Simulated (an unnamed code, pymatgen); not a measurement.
# Powder indexing, worked

The list is the powder pattern of one crystalline phase, taken with Cu Kα1 X-rays, λ = 1.54056 Å. It contains P, Na and Be.

The pattern is calculated, not measured: kinematic powder X-ray diffraction, neutral independent atoms without anomalous dispersion, Lorentz-polarisation factor of an unpolarised beam without monochromator (pymatgen; isotropic B of 0.39 Å² (P), 0.38 Å² (Na) and 0.66 Å² (Be)). In this Laue class inequivalent planes fall at the same angle; a line is named by one strong member, which may differ between radiations. Listed are the 25 strongest lines between 5° and 70°.

2θ in degrees (relative intensity): 14.579 (0.7), 20.828 (2.3), 22.494 (14), 28.238 (28), 29.401 (15), 31.920 (48), 35.443 (100), 38.510 (12), 40.277 (18), 41.466 (4.5), 44.825 (14), 45.918 (14), 46.693 (41), 48.434 (6.5), 54.716 (2.7), 55.664 (0.4), 56.406 (1.2), 58.338 (0.4), 58.402 (10), 59.311 (5.6), 60.999 (7.5), 61.433 (12), 63.635 (15), 65.677 (2.1), 66.901 (6.3)

Q: What are the crystal system, the lattice parameters and the possible space groups?

The lines index on hexagonal axes, where 1/d² = 4(h² + hk + k²)/(3a²) + l²/c². Least squares over the listed lines gives 4/(3a²) = 0.052052 and 1/c² = 0.003015 Å⁻².

```
2θ (°)  1/d² obs  hkl  1/d² calc
14.579   0.02713  003    0.02713
20.828   0.05507  101    0.05507
22.494   0.06411  012    0.06411
28.238   0.10029  104    0.10029
29.401   0.10854  006    0.10853
31.920   0.12743  015    0.12742
35.443   0.15616  110    0.15616
38.510   0.18329  113    0.18329
40.277   0.19978  107    0.19978
41.466   0.21122  021    0.21122
44.825   0.24500  018    0.24500
45.918   0.25644  024    0.25645
46.693   0.26469  116    0.26469
48.434   0.28358  205    0.28358
54.716   0.35593  027    0.35594
55.664   0.36738  211    0.36738
56.406   0.37643  122    0.37642
58.338   0.40036  119    0.40036
```

(The table shows the first 18 lines; the rest index alike.) Cell: a = 5.0612 Å, c = 18.2124 Å; volume 404.0 Å³.

All indices obey -h+k+l=3n, so the lattice is rhombohedrally centred (R). The space group sets no further condition on zones or rows. Absences alone leave R3, R-3, R32, R3m and R-3m; intensities must choose among them.

The lines alone don't give the cell's content. In the model, 3 formula units of Na3Be3P2 fill the cell, 16.8 Å³ a site, density 1.95 g/cm³.

Structure used (Na₃Be₃P₂, R-3m (no. 166)):

```
site  atom    x    y       z
  6c     P  1/3  2/3  0.9165
  6c    Na    0    0  0.9106
  3b    Na  2/3  1/3     5/6
  9e    Be  1/2  1/2       0
```

A made-up structure: cell and coordinates come from a PBE relaxation of a made-up starting structure.

What the underlying runs cost (Na3Be3P2), all on 4 threads of Arm Neoverse V1, shared host:

| program | run | level | atoms | k-mesh | cutoff | wall time |
| --- | --- | --- | --- | --- | --- | --- |
| pymatgen | X-ray powder pattern | – | – | – | – | 1.6 s |
| unnamed code | cell relaxation | PBE | 8 | 7×7×7 | 420 eV | 19 s |

[Logs are printed without paths, hosts, clocks, repeated set-up lines and the standing remarks that a program may print on its own settings, such as how far it seeks lower states.]

[A formula made up here can match a known compound.]
